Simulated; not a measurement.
# Y2CBr2: complex band structure, part 2 of 4

Aim: relax a made-up compound, Y2CBr2, and see how good a tunnel barrier it would be. It is built by putting Y for Lu, Br for Cl in the Lu2CCl2 structure of space group R-3m, with the volume rescaled by atomic radii. The parent structure comes from the Materials Project.

PBE DFT, plane waves, PAW files (the session's first sound run).

So far. Step 2 (Cell and atoms at rest): The largest force component on a free atom ends at 9.2e-4 eV/Å.

The structure was built from a prototype and need not be the compound's stable phase.

### Step 3. The bulk crystal and its band edges

The energy window and the wavevectors of the next steps follow from the band edges, so these are searched first, off the mesh as well.

File input.yaml:

```yaml
crystal:
  lattice:
    - [1.8847858074, 1.0881815933, 10.7144628638]
    - [-1.8847858074, 1.0881815933, 10.7144628638]
    - [0.0, -2.1763631865, 10.7144628638]
  atoms:
    - { symbol: "Y", position: [0.1252128648, 0.1252128648, 0.1252128648] }
    - { symbol: "Y", position: [0.8747871352, 0.8747871352, 0.8747871352] }
    - { symbol: C, position: [0.5, 0.5, 0.5] }
    - { symbol: Br, position: [0.7317553616, 0.7317553616, 0.7317553616] }
    - { symbol: Br, position: [0.2682446384, 0.2682446384, 0.2682446384] }
kpoints:
  mp_grid: { grid: [8, 8, 8] }
  band_path: { path: [VBM, CBM], npoints: 30 }
scf:
  occupations: { method: fixed }
hamiltonian:
  xc: pbe
output:
  eigenvalues: true
  write_potential: true
  write_density: true
  volumetric_format: npy
```

Launch:

```
> dft run input.yaml --threads 2 --pin off --max-ram 4096MiB --backend cpu --events-out ev --progress --plain --runs-dir out
```

Numbers of over 12 decimals in the logs are rounded to 6 here.

The log of the run:

```text
[...]
Crystal: 5 atoms, lattice volume = 131.851 Å³
Basis set: ecut = 420 eV, 2567 PW (Γ), FFT grids on a1−a2, a2, −a2+a3
Bands: 25, of which v1, the nominal top of the filled ones, is band 20 counted from 1 (19 counted from 0)
Symmetry: 12 space group operations
[...]
k-points: 65 of 512
[...]
SCF iter   1: F=—  HF=-13521.300508 eV  |F-HF|=—  |Δ(HF+E_count)|=         —  Δρ=1.92e-3  dr2=1.54e-2  ethr=1.77e-3  ⟨swp⟩=5.3  Hψ=6876  notcnv=0  defer=169
[...]
SCF iter   7: F=-13521.299450 eV  HF=-13521.299450 eV  |F-HF|=1.72e-8  |Δ(HF+E_count)|=   5.55e-7  Δρ=2.93e-6  dr2=2.07e-8  ethr=2.50e-10  ⟨swp⟩=11.3  Hψ=6829  notcnv=0
SCF 1 converged in 7 iterations: F = -13521.299450 eV  dr2 = 2.07e-8
[...]
NSCF: frozen V_eff on 32 k-points
[...]
SCF converged after 7 iterations
Free energy (F): -13521.299450 eV
[...]
Internal energy: -13521.299450 eV  (E = F + TS)
E sigma→0 (E₀):  -13521.299450 eV
Fermi energy:    5.890986 eV
[...]
--- Band table (eV; the first three rows and the last of 65) ---
  k-point 0: bands = [... 16 lower, 4.1242, 5.1443, 5.8910, 5.8910, 8.7506, 8.7506, 8.9834, 9.8157, ... 1 higher]
  k-point 1: bands = [... 16 lower, 4.0483, 5.1996, 5.5106, 5.8223, 8.2983, 9.0190, 9.0854, 10.1983, ... 1 higher]
  k-point 2: bands = [... 16 lower, 3.8648, 5.1239, 5.2760, 5.7734, 7.5500, 9.3893, 9.7080, 10.2699, ... 1 higher]
  k-point 64: bands = [... 16 lower, 4.1349, 4.9253, 5.8868, 5.8868, 8.7496, 8.7496, 9.0583, 9.7930, ... 1 higher]
```

Run time: 13 s. Hardware: 2 threads of Arm Neoverse V2, shared host; peak memory 0.45 GiB; 25 s of CPU time.

In the SCF lines HF is the Harris–Foulkes energy and dr2 the Hartree energy of the density residual, in eV; the loop may stop once dr2 is under the threshold and the program's other checks hold. Hψ counts applications of the Hamiltonian.

Numbers from this step:

- free energy: -13521.2995 eV
- Fermi energy: 5.891 eV
- gap on the k-mesh: 0.8932 eV
- gap on path: 0.8932 eV, by band count; negative where bands overlap
- direct gap on path: 0.9442 eV
- edge places on path: 0, 0.9673 1/A along the path

The electronic bands at the labelled points (eV, zero at the Fermi level (highest filled level under fixed occupations); v1 is the highest filled band, c1 the lowest empty one):

```
  point     v4     v3     v2     v1    c1    c2    c3    c4
    VBM  -1.77  -0.75   0.00   0.00  2.86  2.86  3.09  3.92
halfway  -2.03  -0.77  -0.61  -0.12  1.66  3.50  3.82  4.38
    CBM  -2.28  -1.25  -0.26  -0.05  0.89  4.12  5.17  5.27
```

The searched edges give 0.893 eV, as on the mesh.

### Step 4. Decaying states in the gap, plane (001)

This step: PBE DFT, plane waves, PAW files; complex bands by layer matching along the plane's normal.

The same crystal is laid in a cell whose first two vectors span the (001) plane (indices of the standard conventional cell, whose axes can be ordered otherwise than in the bulk input). At fixed energy and wavevector in the plane the solver finds all kz, real and complex. A few wavevectors are listed, (0, 0), (-0.5, 0) and (0.5, 0) (two of them one point) in units of the plane's reciprocal vectors; the slowest state needn't be among them.

File input.yaml:

```yaml
crystal:
  lattice:
    - [3.769571615, 0.0, 0.0]
    - [1.884785807, 3.26454478, 0.0]
    - [1.884785807, 1.088181593, 10.714462864]
  atoms:
    - { symbol: "Y", position: [0.8747871352, 0.8747871352, 0.3756385944] }
    - { symbol: "Y", position: [0.1252128648, 0.1252128648, 0.6243614056] }
    - { symbol: C, position: [0.5, 0.5, 0.5] }
    - { symbol: Br, position: [0.2682446384, 0.2682446384, 0.1952660848] }
    - { symbol: Br, position: [0.7317553616, 0.7317553616, 0.8047339152] }
kpoints:
  mp_grid: { grid: [8, 8, 8] }
scf:
  occupations: { method: fixed }
hamiltonian:
  xc: pbe
output:
  eigenvalues: true
  transmission:
    leads: [[0, 0]]
    kpoints: [[0.0, 0.0], [-0.5, 0.0], [0.5, 0.0]]
    e_range: [-1.0, 1.89]
    de: 0.05
```

The log of the run:

```text
[...]
Crystal: 5 atoms, lattice volume = 131.851 Å³
Basis set: ecut = 420 eV, 2567 PW (Γ)
Bands: 25, of which v1, the nominal top of the filled ones, is band 20 counted from 1 (19 counted from 0)
Symmetry: 12 space group operations
[...]
k-points: 65 of 512
[...]
SCF iter   1: F=—  HF=-13521.300313 eV  |F-HF|=—  |Δ(HF+E_count)|=         —  Δρ=1.92e-3  dr2=1.57e-2  ethr=1.77e-3  ⟨swp⟩=5.3  Hψ=6846  notcnv=0  defer=165
[...]
SCF iter   7: F=-13521.299450 eV  HF=-13521.299450 eV  |F-HF|=1.85e-8  |Δ(HF+E_count)|=   6.16e-7  Δρ=2.96e-6  dr2=2.21e-8  ethr=2.50e-10  ⟨swp⟩=11.4  Hψ=6892  notcnv=0
SCF 1 converged in 7 iterations: F = -13521.299450 eV  dr2 = 2.21e-8
[...]
transmission: 18 of 54 steps passed
transmission: 36 of 54 steps passed
transmission: 54 of 54 steps passed
SCF converged after 7 iterations
Free energy (F): -13521.299450 eV
[...]
Internal energy: -13521.299450 eV  (E = F + TS)
E sigma→0 (E₀):  -13521.299450 eV
Fermi energy:    5.890991 eV
[...]
--- Band table (eV; the first three rows and the last of 65) ---
  k-point 0: bands = [... 16 lower, 4.1242, 5.1443, 5.8910, 5.8910, 8.7506, 8.7506, 8.9834, 9.8157, ... 1 higher]
  k-point 1: bands = [... 16 lower, 4.1258, 5.1130, 5.8904, 5.8904, 8.7505, 8.7505, 8.9973, 9.8013, ... 1 higher]
  k-point 2: bands = [... 16 lower, 4.1297, 5.0367, 5.8889, 5.8889, 8.7501, 8.7501, 9.0263, 9.7936, ... 1 higher]
  k-point 64: bands = [... 16 lower, 2.9751, 4.8089, 5.1279, 5.6799, 8.4305, 9.5187, 9.8649, 10.6611, ... 1 higher]
--- Transmission ---
  basis      : 109 plane waves across, 18 finite elements along
  points     : 3, as listed
  energies   : 58 from -1.000000 to 1.850000 eV about the Fermi level, 0.050000 eV apart; the leads are filled to 0.446585 eV, and channels, transmission and decay are at 0.450000 eV
  crystal 0  : Br2Y2C1, at the sites [0, 0], period 10.7145 Å: whole cells are its period
    offset         : up to 0.0000 Å between an atom of the period and one for which it stands
    channels       : 0.000000e0 a spin
    conductance    : none, the energies end too early or step too widely for 300 K: set another output.transmission.e_range or a lower de, or, where they end at an eighth of basis.ecutwfc, a higher one
    slowest decay  : 0.2873 /Å at (0.0000, 0.0000)
```

Wall time 24 s (2 threads); peak memory 0.45 GiB.

This step gave:

| Item | Value |
| --- | --- |
| level to which the leads are filled | 0.4466 eV from the Fermi level |
| decay constant at the filling level, zone centre | 0.2873 Å⁻¹ |
| decay constant at the filling level, slowest listed point | 0.2873 Å⁻¹ |

K parallel (0, 0); values up to 1.5 1/Å, a degenerate pair printed once or twice; energies at which all values exceed this have no row. Table of Im kz of the slowest decaying states by energy, zero at the highest filled level on the SCF mesh:

```
energy (eV)  decay 1 (Å⁻¹)  decay 2 (Å⁻¹)  decay 3 (Å⁻¹)  decay 4 (Å⁻¹)
      -1.00         0.0701          0.573           1.21           1.23
      -0.90          0.577           1.20           1.22           1.28
      -0.75          0.576           1.18           1.21           1.27
      -0.65          0.119          0.571           1.18           1.20
      -0.55          0.160          0.563           1.17           1.19
      -0.45          0.188          0.550           1.16           1.18
      -0.30          0.218          0.519           1.14           1.16
      -0.20          0.233          0.484           1.14           1.15
      -0.10          0.246          0.422           1.13           1.14
       0.00         0.0556          0.257           1.12           1.13
       0.05          0.261          0.367           1.11           1.12
       0.15          0.269          0.468           1.10           1.11
       0.25          0.276          0.516           1.09           1.10
       0.35          0.282          0.547           1.09           1.09
       0.50          0.289          0.580           1.07           1.07
       0.60          0.293          0.596           1.06           1.06
       0.70          0.296          0.609           1.05           1.05
       0.80          0.299          0.620           1.04           1.04
       0.95          0.301          0.633           1.02           1.03
       1.05          0.302          0.639           1.00           1.02
       1.15          0.302          0.645          0.990           1.01
       1.30          0.301          0.652          0.969          0.996
       1.40          0.300          0.655          0.954          0.987
       1.50          0.299          0.657          0.939          0.978
       1.60          0.297          0.659          0.923          0.970
       1.75          0.292          0.660          0.897          0.961
       1.85          0.289          0.660          0.879          0.962
```

K parallel (-0.5, 0); values up to 1.5 1/Å, a degenerate pair printed once or twice; energies at which all values exceed this have no row. Table of Im kz of the slowest decaying states by energy, zero at the highest filled level on the SCF mesh:

```
energy (eV)  decay 1 (Å⁻¹)  decay 2 (Å⁻¹)  decay 3 (Å⁻¹)  decay 4 (Å⁻¹)
      -1.00          0.299          0.595          0.679           1.02
      -0.90          0.332          0.592          0.677          0.986
      -0.75          0.371          0.583          0.675          0.926
      -0.65          0.394          0.574          0.674          0.878
      -0.55          0.421          0.561          0.674          0.816
      -0.45          0.474          0.544          0.677          0.709
      -0.30          0.326          0.505          0.624          0.730
      -0.20          0.317          0.458          0.645          0.774
      -0.10          0.353          0.362          0.646          0.796
       0.00          0.368          0.379          0.645          0.806
       0.05          0.383          0.430          0.643          0.809
       0.15          0.388          0.494          0.640          0.811
       0.25          0.390          0.531          0.637           0.81
       0.35          0.387          0.558          0.633          0.806
       0.50          0.376          0.587          0.626          0.797
       0.60          0.361          0.602          0.621          0.789
       0.70          0.335          0.614          0.616          0.780
       0.80          0.283          0.610          0.624          0.769
       0.95          0.234          0.599          0.636          0.750
       1.05          0.355          0.589          0.643          0.735
       1.15          0.423          0.576          0.649          0.719
       1.30          0.528          0.656          0.691              -
       1.40          0.543          0.659          0.670              -
       1.50          0.557          0.647          0.662              -
       1.60          0.568          0.627          0.664              -
       1.75          0.578          0.603          0.667           1.50
       1.85          0.581          0.591          0.668           1.49
```

K parallel (0.5, 0); values up to 1.5 1/Å, a degenerate pair printed once or twice; energies at which all values exceed this have no row. Table of Im kz of the slowest decaying states by energy, zero at the highest filled level on the SCF mesh:

```
energy (eV)  decay 1 (Å⁻¹)  decay 2 (Å⁻¹)  decay 3 (Å⁻¹)  decay 4 (Å⁻¹)
      -1.00          0.299          0.595          0.679           1.02
      -0.90          0.332          0.592          0.677          0.986
      -0.75          0.371          0.583          0.675          0.926
      -0.65          0.394          0.574          0.674          0.878
      -0.55          0.421          0.561          0.674          0.816
      -0.45          0.474          0.544          0.677          0.709
      -0.30          0.326          0.505          0.624          0.730
      -0.20          0.317          0.458          0.645          0.774
      -0.10          0.353          0.362          0.646          0.796
       0.00          0.368          0.379          0.645          0.806
       0.05          0.383          0.430          0.643          0.809
       0.15          0.388          0.494          0.640          0.811
       0.25          0.390          0.531          0.637           0.81
       0.35          0.387          0.558          0.633          0.806
       0.50          0.376          0.587          0.626          0.797
       0.60          0.361          0.602          0.621          0.789
       0.70          0.335          0.614          0.616          0.780
       0.80          0.283          0.610          0.624          0.769
       0.95          0.234          0.599          0.636          0.750
       1.05          0.355          0.589          0.643          0.735
       1.15          0.423          0.576          0.649          0.719
       1.30          0.528          0.656          0.691              -
       1.40          0.543          0.659          0.670              -
       1.50          0.557          0.647          0.662              -
       1.60          0.568          0.627          0.664              -
       1.75          0.578          0.603          0.667           1.50
       1.85          0.581          0.591          0.668           1.49
```

At the listed wavevectors the last open channel is at -0.75 eV and the next at +0.90 eV on the grid, wider than the gap, since narrow bands can fall between grid energies. At +0.45 eV, the grid energy nearest the filling level (the middle of the gap on the SCF mesh), the slowest state at the listed wavevectors decays with κ = 0.287 Å⁻¹, its amplitude falling by e over 3.5 Å. Through 1 nm of this crystal that state's transmission falls by exp(−2 × 0.287 Å⁻¹ × 10 Å) = 0.0032.

### Step 5. Decay over the two-dimensional zone

The listed points could miss the slowest state, so one energy near mid-gap is solved on a mesh of 14×14.

Changes to input.yaml since step 4:

```diff
@@ -19,6 +19,2 @@
   eigenvalues: true
-  transmission:
-    leads: [[0, 0]]
-    kpoints: [[0.0, 0.0], [-0.5, 0.0], [0.5, 0.0]]
-    e_range: [-1.0, 1.89]
-    de: 0.05
+  transmission: { leads: [[0, 0]], kmesh: [14, 14], e_range: [0.45, 0.46], de: 0.05 }
```

The log of the run:

```text
[...]
Crystal: 5 atoms, lattice volume = 131.851 Å³
Basis set: ecut = 420 eV, 2567 PW (Γ)
Bands: 25, of which v1, the nominal top of the filled ones, is band 20 counted from 1 (19 counted from 0)
Symmetry: 12 space group operations
[...]
k-points: 65 of 512
[...]
SCF iter   1: F=—  HF=-13521.300313 eV  |F-HF|=—  |Δ(HF+E_count)|=         —  Δρ=1.92e-3  dr2=1.57e-2  ethr=1.77e-3  ⟨swp⟩=5.3  Hψ=6846  notcnv=0  defer=165
[...]
SCF iter   7: F=-13521.299450 eV  HF=-13521.299450 eV  |F-HF|=1.85e-8  |Δ(HF+E_count)|=   6.16e-7  Δρ=2.96e-6  dr2=2.21e-8  ethr=2.50e-10  ⟨swp⟩=11.4  Hψ=6892  notcnv=0
SCF 1 converged in 7 iterations: F = -13521.299450 eV  dr2 = 2.21e-8
[...]
transmission: 48 of 384 steps passed
transmission: 96 of 384 steps passed
[...]
transmission: 384 of 384 steps passed
SCF converged after 7 iterations
Free energy (F): -13521.299450 eV
[...]
Internal energy: -13521.299450 eV  (E = F + TS)
E sigma→0 (E₀):  -13521.299450 eV
Fermi energy:    5.890991 eV
[...]
--- Band table (eV; the first three rows and the last of 65) ---
  k-point 0: bands = [... 16 lower, 4.1242, 5.1443, 5.8910, 5.8910, 8.7506, 8.7506, 8.9834, 9.8157, ... 1 higher]
  k-point 1: bands = [... 16 lower, 4.1258, 5.1130, 5.8904, 5.8904, 8.7505, 8.7505, 8.9973, 9.8013, ... 1 higher]
  k-point 2: bands = [... 16 lower, 4.1297, 5.0367, 5.8889, 5.8889, 8.7501, 8.7501, 9.0263, 9.7936, ... 1 higher]
  k-point 64: bands = [... 16 lower, 2.9751, 4.8089, 5.1279, 5.6799, 8.4305, 9.5187, 9.8649, 10.6611, ... 1 higher]
--- Transmission ---
  basis      : 109 plane waves across, 16 finite elements along
  points     : 24, standing for a mesh of 14 x 14
  energies   : 1 from 0.450000 to 0.450000 eV about the Fermi level; the leads are filled to 0.446585 eV, and channels, transmission and decay are at 0.450000 eV
  crystal 0  : Br2Y2C1, at the sites [0, 0], period 10.7145 Å: whole cells are its period
[...]
channels       : 0.000000e0 a spin
    conductance    : none, crystal 0 has no channel at the energies, or these end too early or step too widely for 300 K: set another output.transmission.e_range or a lower de, or, where they end at an eighth of basis.ecutwfc, a higher one
    slowest decay  : 0.2873 /Å at (0.0000, 0.0000)
```

Wall time 14 s (2 threads); peak memory 0.47 GiB.

This step gave:

- least decay constant on the mesh: 0.2873 Å⁻¹

Slowest decay constant (1/Å; 0 where a channel is open) over k1 and k2. At 0.4500 eV from the Fermi level.

Values, 14 rows by 14 columns:
```
0.396 0.428 0.482 0.556 0.482 0.428 0.396 0.386 0.402 0.433 0.466 0.433 0.402 0.386
0.430 0.482 0.565 0.565 0.482 0.430 0.402 0.396 0.408 0.426 0.426 0.408 0.396 0.402
0.489 0.556 0.565 0.556 0.489 0.433 0.408 0.407 0.438 0.455 0.438 0.407 0.408 0.433
0.489 0.482 0.482 0.489 0.466 0.426 0.438 0.423 0.468 0.468 0.423 0.438 0.426 0.466
0.430 0.428 0.430 0.433 0.426 0.455 0.468 0.390 0.391 0.390 0.468 0.455 0.426 0.433
0.396 0.396 0.402 0.408 0.438 0.468 0.391 0.327 0.327 0.391 0.468 0.438 0.408 0.402
0.381 0.386 0.396 0.407 0.423 0.390 0.327 0.287 0.327 0.390 0.423 0.407 0.396 0.386
0.396 0.402 0.408 0.438 0.468 0.391 0.327 0.327 0.391 0.468 0.438 0.408 0.402 0.396
0.430 0.433 0.426 0.455 0.468 0.390 0.391 0.390 0.468 0.455 0.426 0.433 0.430 0.428
0.489 0.466 0.426 0.438 0.423 0.468 0.468 0.423 0.438 0.426 0.466 0.489 0.482 0.482
0.489 0.433 0.408 0.407 0.438 0.455 0.438 0.407 0.408 0.433 0.489 0.556 0.565 0.556
0.430 0.402 0.396 0.408 0.426 0.426 0.408 0.396 0.402 0.430 0.482 0.565 0.565 0.482
0.396 0.386 0.402 0.433 0.466 0.433 0.402 0.386 0.396 0.428 0.482 0.556 0.482 0.428
0.381 0.396 0.430 0.489 0.489 0.430 0.396 0.381 0.396 0.430 0.489 0.489 0.430 0.396
```
Columns: k1 (b1) from -0.5 to 0.429; rows upwards: k2 (b2) from -0.5 to 0.429.

The least value on the mesh is 0.287 Å⁻¹ at +0.45 eV. At that energy the listed points give about 0.287 Å⁻¹ by interpolation, so the mesh holds no clearly slower state.

[end of part 2 of 4]

[Logs are printed without paths, hosts, clocks, repeated set-up lines and the standing remarks that a program may print on its own settings, such as how far it seeks lower states.]

[Hosts, paths, dates, database ids (printed as entryN), source tags and the programs' standing remarks are cut or masked in the printed files.]
